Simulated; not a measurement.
# Calculated records

```cif
data_b4c3
_symmetry_space_group_name_H-M 'R-3m:H'
_symmetry_Int_Tables_number 166
_cell_length_a 2.7030
_cell_length_b 2.7030
_cell_length_c 21.1271
_cell_angle_alpha 90.000
_cell_angle_beta 90.000
_cell_angle_gamma 120.000
_cell_volume 133.68
loop_
_atom_site_label
_atom_site_type_symbol
_atom_site_symmetry_multiplicity
_atom_site_Wyckoff_symbol
_atom_site_fract_x
_atom_site_fract_y
_atom_site_fract_z
_atom_site_occupancy
B1 B 6 c 0.33333 0.66667 0.79405 1
B2 B 6 c 0.33333 0.66667 0.96322 1
C1 C 6 c 0.33333 0.66667 0.88784 1
C2 C 3 a 0.00000 0.00000 0.00000 1
_calc_subject 'B4C3 (built on the sites of a database entry of Al4C3): from the cell to its phonons'
_calc_method 'DFT r2SCAN, scalar-relativistic, plane waves, PAW'
_calc_program 'unnamed code'
_calc_settings_of_one_run 'cutoff 500 eV, 9×9×9 k-mesh, fixed occupations'
_calc_cost '1 run, 4.9 min in all on 8 threads of Intel Xeon Platinum 8488C (Sapphire Rapids), shared host (the runs of this entry)'
_calc_notes 'The structure was built from a prototype and need not be the compound’s stable phase. The program’s warnings: field response mesh resolution. With the field response the log warns that the k mesh is coarse for the force constants too, so the frequencies may not be converged. The starting cell was built on a prototype and not taken from a measurement, so the phase need not exist. With the macroscopic field of the longitudinal modes the top of the zone-centre spectrum lies at 1221 cm⁻¹, against 1171 cm⁻¹ without it. These are harmonic frequencies at zero temperature: anharmonic shifts, linewidths and thermal expansion are left out.'
_calc_space_group_within_0p01_a 'R-3m'
_calc_volume_per_atom '6.37 Å³'
_calc_gap_on_the_k_mesh '1.12 eV'
_calc_highest_optical_mode_at_the_zone_centre_no_lo_to_term '1171 cm⁻¹'
_calc_top_of_the_zone_centre_spectrum_with_the_field '1221 cm⁻¹'
_calc_lowest_optical_zone_centre_mode '151 cm⁻¹'
_calc_mean_high_frequency_dielectric_constant '8.01'
_calc_mean_static_dielectric_constant '35.2'
_calc_largest_born_charge_third_of_the_trace '-3.93 e'
_calc_imaginary_modes_at_gamma_the_only_wavevector_solved 'none'
```

[Logs are printed without paths, hosts, clocks, repeated set-up lines and the standing remarks that a program may print on its own settings, such as how far it seeks lower states.]

[Hosts, paths, dates, database ids (printed as entryN), source tags and the programs' standing remarks are cut or masked in the printed files.]
